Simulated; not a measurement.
# Pb and CO on Al(100), hollow start, 2x2 cell: work function, bands and core levels

Aim: how the adsorbate changes the work function, the valence spectrum and the core levels in Pb and CO on Al(100), hollow start, 2x2 cell. Spin–orbit coupling is left out of the bands throughout.

Calculated with an electronic-structure code; DFT, PBE, plane-wave PAW, default files, scalar-relativistic.

## 1. The structure

The cell holds 5 atoms: 5 Al. Its edges and angles: a = 2.857 Å, b = 2.857 Å, c = 23.080 Å, α = 90.0°, β = 90.0°, γ = 90.0°. It derives from Al. Vacuum lies along c.

## 2. The clean face

The clean face is the reference for what the added atoms change.

Contents of input.yaml:

```yaml
crystal:
  lattice:
    - [2.856711396, 0.0, 0.0]
    - [0.0, 2.856711396, 0.0]
    - [0.0, 0.0, 23.08]
  atoms:
    - { symbol: Al, position: [0.0, 0.0, 0.675043328] }
    - { symbol: Al, position: [0.5, 0.5, 0.587521664] }
    - { symbol: Al, position: [0.0, 0.0, 0.5] }
    - { symbol: Al, position: [0.5, 0.5, 0.412478336] }
    - { symbol: Al, position: [0.0, 0.0, 0.324956672] }
kpoints:
  mp_grid: { grid: [14, 14, 1] }
scf:
  occupations: { method: fermi_dirac, width: 0.05 }
  n_extra_bands: 12
hamiltonian:
  xc: pbe
  pseudopotentials: { kind: paw }
output:
  forces: true
  write_potential: true
  volumetric_format: []
  dos:
    projected: true
    de: 0.05
    e_range: [-30, 12]
    method: { smearing: { sigma: 0.1, scheme: gaussian } }
efield:
  axis: 3
  dipole_correction: true
relax:
  f_tol: 0.03
  max_steps: 50
  constraints: [{ sites: [2, 3, 4] }]
```

The run is started by

```
dft run input.yaml --threads 4 --pin off --max-ram 12288MiB --backend cpu --events-out ev --progress --plain --runs-dir out
```

Numbers of over 12 decimals in the logs are rounded to 6 here.

Log:

```text
scf.n_extra_bands = 12 over 8 filled bands (N_el = 15.0): the run solves 20 bands
Engine: dft, x86_64-unknown-linux-gnu
Pseudopotentials: kind: paw
Pseudopotential: Al, paw, valence charge 3, recommended cutoff 420 eV (normal), Al.paw
Functional definition: PBE
  parameter kappa = 0.804
  parameter beta = 0.066725
  exchange = pbe_x(kappa = kappa, mu = beta*pi^2/3)
  correlation = pbe_c(beta = beta)
Crystal: 5 atoms, lattice volume = 188.351 Å³
Basis set: ecut = 420 eV, 3697 PW (Γ), exchange–correlation on 40×40×320 points (8 copies of the dense FFT grid, shifted against one another)
Bands: 20, of which v1, the nominal top of the filled ones, is band 8 counted from 1 (7 counted from 0)
Symmetry: 8 space group operations
k-points: 36 of 196
Non-local potential: Al, projectors of the file, l = 0: 2, l = 1: 2, l = 2: 1
PAW form: soft (Blöchl's): semilocal exchange-correlation on the pseudo side does not see the compensation charge
PAW one-centre angular grid: Al, 110 points (default); XC on 64 Gauss nodes
Initial density: superposition of atomic densities (neutral atoms: chi_scale 0, normalization atom), corrected by the library's trained network
Initial wavefunctions: pseudopotential atomic-orbital guess
Functional: x = pbe(κ = 0.804, μ = 0.219515), c = pbe(β = 0.066725)
SCF iter   1: F=—  HF=-2686.563467 eV  |F-HF|=—  |Δ(HF+E_count)|=         —  Δρ=1.00e-3  dr2=5.78e-3  ethr=1.77e-3  p=0.000 e·Å  D=1.79e-14 V/Å  ΔV_dip=-0.00 eV  dr2_dipole=6.12e-7  V_vac-E_F(+/−)=4.17/4.17 eV  ⟨swp⟩=9.0  Hψ=5499  notcnv=0  defer=48
efield: sawtooth ramp at fractional position 0.9500 (placed from the atoms, in the widest stretch of the axis that holds none; the zero of the levels goes with the place), width 0.1000; the density the first Hamiltonian is built on has a dipole p = 0.000 e·Å; the dipole correction subtracts the counter field D = 1.79e-14 V/Å, which shifts the + side's vacuum level by -0.00 eV against the − side's; the planar-averaged density in the ramp window peaks in size at 1.2e-4 e/Å³
preconditioner: auto → LDOS  [metal: Δε(μ)=0.010 eV  Ē_g=8.641 eV  σ=0.050 eV  W_gap=0.05  n_scr=12 (ndim 8)  ℏωp=10.5 eV  f_vac=0.443  D(μ)=3.04/eV (n_scr^D=12)  β→1.0]
SCF iter   2: F=—  HF=-2686.563273 eV  |F-HF|=—  |Δ(HF+E_count)|=   1.95e-4  Δρ=3.86e-4  dr2=6.46e-4  ethr=3.85e-5  p=-0.000 e·Å  D=-7.05e-7 V/Å  ΔV_dip=0.00 eV  dr2_dipole=4.81e-7  V_vac-E_F(+/−)=4.29/4.29 eV  ⟨swp⟩=2.9  Hψ=1506  notcnv=0  defer=140
SCF iter   3: F=—  HF=-2686.563384 eV  |F-HF|=—  |Δ(HF+E_count)|=   1.11e-4  Δρ=1.05e-4  dr2=1.30e-4  ethr=4.31e-6  p=-0.000 e·Å  D=-2.58e-6 V/Å  ΔV_dip=0.00 eV  dr2_dipole=2.83e-8  V_vac-E_F(+/−)=4.29/4.29 eV  ⟨swp⟩=2.5  Hψ=892  notcnv=0  defer=140
iter 4 did not close the SCF: its close was put off for the readings that it lacked (scf_convergence_deferred on its scf_iter line)
SCF iter   4: F=-2686.563384 eV  HF=-2686.563380 eV  |F-HF|=4.02e-6  |Δ(HF+E_count)|=   3.75e-6  Δρ=3.29e-5  dr2=3.48e-6  ethr=8.69e-7  p=0.000 e·Å  D=7.79e-7 V/Å  ΔV_dip=-0.00 eV  dr2_dipole=1.31e-9  V_vac-E_F(+/−)=4.28/4.28 eV  ⟨swp⟩=2.3  Hψ=771  notcnv=0  defer=139
iter 5 did not close the SCF: its close was put off for the readings that it lacked (scf_convergence_deferred on its scf_iter line)
SCF iter   5: F=-2686.563385 eV  HF=-2686.563385 eV  |F-HF|=2.34e-7  |Δ(HF+E_count)|=   4.92e-6  Δρ=6.50e-6  dr2=1.37e-7  ethr=2.32e-8  p=0.000 e·Å  D=6.65e-8 V/Å  ΔV_dip=-0.00 eV  dr2_dipole=1.15e-10  V_vac-E_F(+/−)=4.28/4.28 eV  ⟨swp⟩=2.5  Hψ=993  notcnv=0  defer=139
SCF iter   6: F=-2686.563385 eV  HF=-2686.563385 eV  |F-HF|=5.95e-9  |Δ(HF+E_count)|=   2.63e-7  Δρ=1.50e-6  dr2=1.34e-8  ethr=9.15e-10  p=0.000 e·Å  D=3.17e-7 V/Å  ΔV_dip=-0.00 eV  dr2_dipole=5.67e-11  V_vac-E_F(+/−)=4.28/4.28 eV  ⟨swp⟩=13.4  Hψ=5195  notcnv=0
SCF 1 converged in 6 iterations: F = -2686.563385 eV  dr2 = 1.34e-8
  greatest PAW one-centre occupation: 0.476 electrons in one spin orbital (limit 2), on the Al atom at site 4 (counted from 0), in its partial waves of l = 0
relax step   1: F+E_penalty+E_count = -2686.56338523 eV  Δ(F+E_penalty+E_count) = +0.000e0 eV  max|allowed force component| = 7.741e-2 eV/Å  Δτ_max = 0.0000 Å  (6 SCF iters, dr2 threshold 2.25e-5 eV, accepted)
Initial density: handed on by an earlier stage of this run
Initial wavefunctions: those handed on with the density
iter 1 solved again at ethr=1.84e-4 eV; its pass at ethr=3.10e-3 eV (dr2=2.76e-2 eV) is discarded
SCF iter   1: F=—  HF=-2686.567429 eV  |F-HF|=—  |Δ(HF+E_count)|=         —  Δρ=9.74e-4  dr2=2.57e-2  ethr=1.84e-4  p=0.000 e·Å  D=3.13e-7 V/Å  ΔV_dip=-0.00 eV  dr2_dipole=6.61e-5  V_vac-E_F(+/−)=4.27/4.27 eV  ⟨swp⟩=2.0  Hψ=3077  notcnv=0  defer=165
efield: sawtooth ramp at fractional position 0.9500 (handed on by an earlier solve), width 0.1000; the density the first Hamiltonian is built on has a dipole p = 0.000 e·Å; the dipole correction subtracts the counter field D = 3.13e-7 V/Å, which shifts the + side's vacuum level by -0.00 eV against the − side's; the planar-averaged density in the ramp window peaks in size at 1.2e-6 e/Å³
preconditioner: auto → LDOS  [metal: Δε(μ)=0.017 eV  Ē_g=8.573 eV  σ=0.050 eV  W_gap=0.08  n_scr=12 (ndim 8)  ℏωp=10.5 eV  f_vac=0.437  D(μ)=3.34/eV (n_scr^D=12)  β→1.0]
SCF iter   2: F=—  HF=-2686.565454 eV  |F-HF|=—  |Δ(HF+E_count)|=   1.98e-3  Δρ=3.57e-4  dr2=1.93e-3  ethr=1.71e-4  p=0.000 e·Å  D=4.79e-4 V/Å  ΔV_dip=-0.01 eV  dr2_dipole=1.66e-4  V_vac-E_F(+/−)=4.28/4.29 eV  ⟨swp⟩=1.7  Hψ=616  notcnv=0  defer=165
SCF iter   3: F=—  HF=-2686.565228 eV  |F-HF|=—  |Δ(HF+E_count)|=   2.26e-4  Δρ=1.48e-4  dr2=2.77e-4  ethr=1.29e-5  p=0.001 e·Å  D=7.01e-4 V/Å  ΔV_dip=-0.02 eV  dr2_dipole=1.55e-5  V_vac-E_F(+/−)=4.27/4.29 eV  ⟨swp⟩=2.0  Hψ=888  notcnv=0  defer=165
SCF iter   4: F=—  HF=-2686.565210 eV  |F-HF|=—  |Δ(HF+E_count)|=   1.75e-5  Δρ=2.12e-5  dr2=3.01e-6  ethr=1.85e-6  p=0.001 e·Å  D=6.05e-4 V/Å  ΔV_dip=-0.01 eV  dr2_dipole=4.41e-8  V_vac-E_F(+/−)=4.27/4.29 eV  ⟨swp⟩=1.6  Hψ=613  notcnv=0  defer=165
SCF iter   5: F=—  HF=-2686.565542 eV  |F-HF|=—  |Δ(HF+E_count)|=   3.31e-4  Δρ=7.79e-6  dr2=4.04e-7  ethr=2.01e-8  p=0.001 e·Å  D=6.04e-4 V/Å  ΔV_dip=-0.01 eV  dr2_dipole=4.13e-8  V_vac-E_F(+/−)=4.27/4.29 eV  ⟨swp⟩=2.1  Hψ=932  notcnv=0  defer=165
SCF iter   6: F=-2686.565542 eV  HF=-2686.565542 eV  |F-HF|=7.30e-9  |Δ(HF+E_count)|=   1.49e-8  Δρ=1.95e-6  dr2=2.69e-8  ethr=6.67e-10  p=0.001 e·Å  D=6.12e-4 V/Å  ΔV_dip=-0.01 eV  dr2_dipole=1.06e-8  V_vac-E_F(+/−)=4.27/4.29 eV  ⟨swp⟩=15.1  Hψ=4861  notcnv=0
SCF 2 converged in 6 iterations: F = -2686.565542 eV  dr2 = 2.69e-8
  greatest PAW one-centre occupation: 0.477 electrons in one spin orbital (limit 2), on the Al atom at site 0 (counted from 0), in its partial waves of l = 0
relax step   2: F+E_penalty+E_count = -2686.56554158 eV  Δ(F+E_penalty+E_count) = -2.156e-3 eV  max|allowed force component| = 2.182e-2 eV/Å  Δτ_max = 0.0635 Å  (6 SCF iters, accepted)
NSCF: frozen V_eff on 36 k-points
the band table was solved once a step of the walk had ended and its energy, with any forces and stress, was formed, with the checks that follow a solve (6160 applications of the Hamiltonian). They found nothing against the state; the energy, forces and stress were not computed again (output.eigenvalues in the input reference)
WARN: The input density's exchange-correlation potential varies sharply where the density is thin. Do not read a vacuum level from v_tot or v_xc, or from such a field of the output density. On a cell that repeats whose density bears no net charge and no dipole along the vacuum's axis use v_es (v_loc + v_h of the components); under efield.dipole_correction with no amplitude use v_es + v_field, which holds any external [...]
SCF converged after 6 iterations
Free energy (F): -2686.565542 eV
Harris-Foulkes:  -2686.565542 eV  (|F-HF|=7.30e-9)
Internal energy: -2686.540505 eV  (E = F + TS)
E sigma→0 (E₀):  -2686.553023 eV
Entropy (-TS):   -0.025036 eV (-5.007 meV/atom)
Fermi energy:    1.121737 eV
Dipole field:    D = 0.000755 V/Å  (p = 0.000786 e·Å, saw-weighted, corrected)
Work function:   Φ+ = 4.2723 eV   Φ− = 4.2897 eV
Levels:          The Fermi level and band energies are counted from a zero that moves with the ramp; work functions are not
--- Per-component energies (eV) ---
  E_band       = -44.783109
  E_kinetic    = 108.490489
  E_local      = -2947.065161  (includes V_loc(G=0)·N_el)
  E_nonlocal   = 52.319272
  E_hartree    = 1450.174432
  E_xc         = -195.653782
  E_vxc        = -140.717444  (∫ρ·V_xc dr)
  E_paw        = -2336.479909  (= ΣΔE_a)
  E_vpaw       = -18.155421  (= ΣTr[D̂ρ^β])
  E_aug_tail   = -0.000011  (compensation charges beyond the density's cutoff)
  E_efield     = 0.000000  (sawtooth field / dipole correction)
  E_vefield    = -0.000208  (∫n·V_field dr)
  E_ewald      = 1181.674163
  E_smearing   = -0.025036  (= −TS)
  E_closure    = 0.000000  (closes the sum)
  Σ components = -2686.565542   (vs F -2686.565542, Δ=0.00e0)
--- Forces (eV/Å), atoms counted from 1 ---
  atom   1  Al    -0.00000000     0.00000000    -0.01418725
  atom   2  Al     0.00000000    -0.00000000     0.02182266
  atom   3  Al     0.00000000     0.00000000     0.08292745
  atom   4  Al    -0.00000000    -0.00000000    -0.00649634
  atom   5  Al    -0.00000000    -0.00000000    -0.08409896
  max |Σ_I F_I| component: 3.24e-5 eV/Å
--- Band table (eV; the first three rows and the last of 36) ---
  k-point 0: bands = [... 4 lower, -2.8504, -0.9852, 2.0760, 4.1664, 5.0401, 6.1710, 6.3111, 6.7111, ... 8 higher]
  k-point 1: bands = [... 4 lower, -2.7607, -0.8995, 2.1603, 4.2520, 5.0173, 5.1425, 5.8641, 6.2814, ... 8 higher]
  k-point 2: bands = [... 4 lower, -2.4922, -0.6429, 2.3760, 3.0957, 3.8695, 4.5609, 5.2711, 5.4119, ... 8 higher]
  k-point 35: bands = [... 4 lower, -0.1533, -0.0682, 0.6085, 0.7750, 0.7750, 1.0606, 2.1221, 2.4564, ... 8 higher]
--- Relaxed structure (2 steps of the walk, 2 accepted, 0 SCFs on fresh bases) ---
  F+E_penalty+E_count = -2686.56554158 eV   max|allowed force component| = 2.182e-2 eV/Å
  atoms:
    - { symbol: Al, position: [4.3180441344299145e-18, 0.0, 0.677794] }
    - { symbol: Al, position: [0.5, 0.5, 0.588761] }
    - { symbol: Al, position: [0.0, 0.0, 0.500000] }
    - { symbol: Al, position: [0.5, 0.5, 0.412478] }
    - { symbol: Al, position: [0.0, 0.0, 0.324957] }
```

Wall time 7 s (4 threads of Intel Xeon Platinum 8259CL at 2.50GHz (Skylake/Cascade Lake), shared host); peak memory 0.71 GiB; 26 s of CPU time.

The steps of the relaxation:

```tsv
step	energy less that of the first step (eV)	largest force component (eV/Å)
1	0.0000	0.0774
2	-0.0022	0.0218
```

The run keeps the 8 symmetry operations that it works with, so distortions that break them were not tested.

The atoms that moved most (Å):

```tsv
atom	dx	dy	dz	length
Al1	0.000	0.000	0.063	0.063
Al2	0.000	0.000	0.029	0.029
```

Final coordinates:

```cif
data_structure
_symmetry_space_group_name_H-M 'P 1'
_symmetry_Int_Tables_number 1
_cell_length_a 2.8567
_cell_length_b 2.8567
_cell_length_c 23.0800
_cell_angle_alpha 90.000
_cell_angle_beta 90.000
_cell_angle_gamma 90.000
_cell_volume 188.35
loop_
_atom_site_label
_atom_site_type_symbol
_atom_site_fract_x
_atom_site_fract_y
_atom_site_fract_z
_atom_site_occupancy
Al1 Al 0.00000 0.00000 0.67779 1
Al2 Al 0.50000 0.50000 0.58876 1
Al3 Al 0.00000 0.00000 0.50000 1
Al4 Al 0.50000 0.50000 0.41248 1
Al5 Al 0.00000 0.00000 0.32496 1
```

This step gave:

| Item | Value |
| --- | --- |
| free energy | -2686.5655 eV |
| energy at zero smearing | -2686.5530 eV |
| smearing term TS | 0.02504 eV |
| Fermi energy | 1.122 eV |
| symmetry operations | 8 |
| zero of energy | Fermi level |
| share of occupied states in no projected shell | 0.015 of the occupied states in the window |
| DOS at the Fermi level | 3.269 states/eV/cell |
| work function, upper face | 4.274 eV |
| work function, lower face | 4.288 eV |

The DOS has structure finer than the step of the table below, so its rows give means over 0.5 eV, whole bins alone (the curve runs from -12.5 to 4.92 eV). Peaks (eV: height): total -1.77: 3.60, 0.03: 3.45, 2.42: 3.85, 3.23: 3.21, 3.83: 3.32, 4.22: 4.66, 4.83: 4.39; Al 3p -1.77: 2.47, 0.03: 2.52, 2.42: 2.37, 3.02: 2.08, 3.83: 2.12, 4.22: 2.83, 4.83: 2.52; Al 3s -6.08: 0.817, -3.17: 0.902, -1.77: 1.06, 0.82: 1.02, 2.42: 1.07, 3.23: 0.856, 4.22: 0.879.

DOS against E, zero at the Fermi level; means over each step; values in states/eV/cell:

```tsv
E (eV)	total	Al 3p	Al 3s
-11.5	0	0	0
-11.0	0.0287	0.00541	0.0233
-10.5	0.340	0.111	0.229
-10.0	0.417	0.203	0.213
-9.5	0.649	0.345	0.303
-9.0	0.735	0.436	0.297
-8.5	0.825	0.514	0.309
-8.0	0.919	0.573	0.344
-7.5	1.20	0.769	0.428
-7.0	0.997	0.656	0.338
-6.5	1.06	0.680	0.376
-6.0	1.66	1.07	0.576
-5.5	1.25	0.816	0.427
-5.0	1.69	1.08	0.589
-4.5	1.15	0.768	0.368
-4.0	1.84	1.14	0.679
-3.5	1.77	1.15	0.596
-3.0	1.81	1.20	0.589
-2.5	2.04	1.33	0.667
-2.0	2.20	1.56	0.591
-1.5	1.82	1.31	0.471
-1.0	2.30	1.60	0.632
-0.5	2.30	1.59	0.624
0.0	2.20	1.65	0.464
0.5	1.83	1.17	0.564
1.0	2.74	1.84	0.720
1.5	2.38	1.60	0.593
2.0	2.38	1.60	0.567
2.5	2.97	1.88	0.774
3.0	2.56	1.68	0.562
3.5	2.64	1.63	0.558
4.0	3.43	2.03	0.628
4.5	3.24	1.84	0.510
```

The planar mean, electrostatic potential oscillates, so the rows of the table below give means over windows of 2.02 Å about each position, cut where the curve ends. Its maxima inside the range that stand out by 2 % of the span (Å: eV): 8.5: -2.07, 10.5: -2.07, 12.5: -1.86, 14.6: -1.86. Its minima: 7.5: -5.87, 9.5: -6.07, 11.5: -6.08, 13.6: -6.05, 15.6: -5.87.

From the Fermi level. The planar mean, electrostatic potential by z; means over each step:

```tsv
z (Å)	planar mean, electrostatic potential (eV)
1.01	4.29
3.03	4.29
5.05	4.03
7.07	-3.08
9.09	-4.63
11.11	-4.64
13.13	-4.53
15.15	-4.38
17.17	2.00
19.19	4.26
21.21	4.27
```

The spectra weight each projected shell by its atomic cross section (Dirac–Hartree–Slater) and angular factor, for linear light with the analyser at 0° from the polarisation. Broadening, on top of any smearing of the DOS itself: a Gaussian of 0.35 eV and a Lorentzian of 0.2 eV plus 0.05 times the binding energy (full widths), Fermi edge at 300 K. Each atom is damped by exp[−depth/(λ cos θ)], θ = 60° from the normal, λ from the universal curve. Curves are cut 10 eV under the photon energy, above any shell that the free atom's threshold puts out of reach, or at the lower edge of the window: 11.2 eV at 21.2 eV, 12.5 eV at 60 eV, 12.5 eV at 600 eV, 12.5 eV at 1486.7 eV and 12.5 eV at 5950 eV. Dipole terms alone, which is rough above 3 keV; no background, satellites or final-state effects.

How the area divides among the shells (%):

```tsv
shell	21.2 eV	60 eV	600 eV	1486.7 eV	5950 eV
Al 3s	81.9	46.4	72.0	87.3	97.2
Al 3p	18.1	53.6	28.0	12.7	2.8
```

At the Fermi level the DOS is 3.27 states/eV a cell, and on the broadened curves Al 3p holds 72 % of the total there.

[end of part 1 of 5]

[Logs are printed without paths, hosts, clocks, repeated set-up lines and the standing remarks that a program may print on its own settings, such as how far it seeks lower states.]

[Hosts, paths, dates, database ids (printed as entryN), source tags and the programs' standing remarks are cut or masked in the printed files.]

[Maps of the electrostatic potential energy from the program leave out the sawtooth potential of an applied field or a dipole correction, so their vacuum need not be flat; work functions include it.]
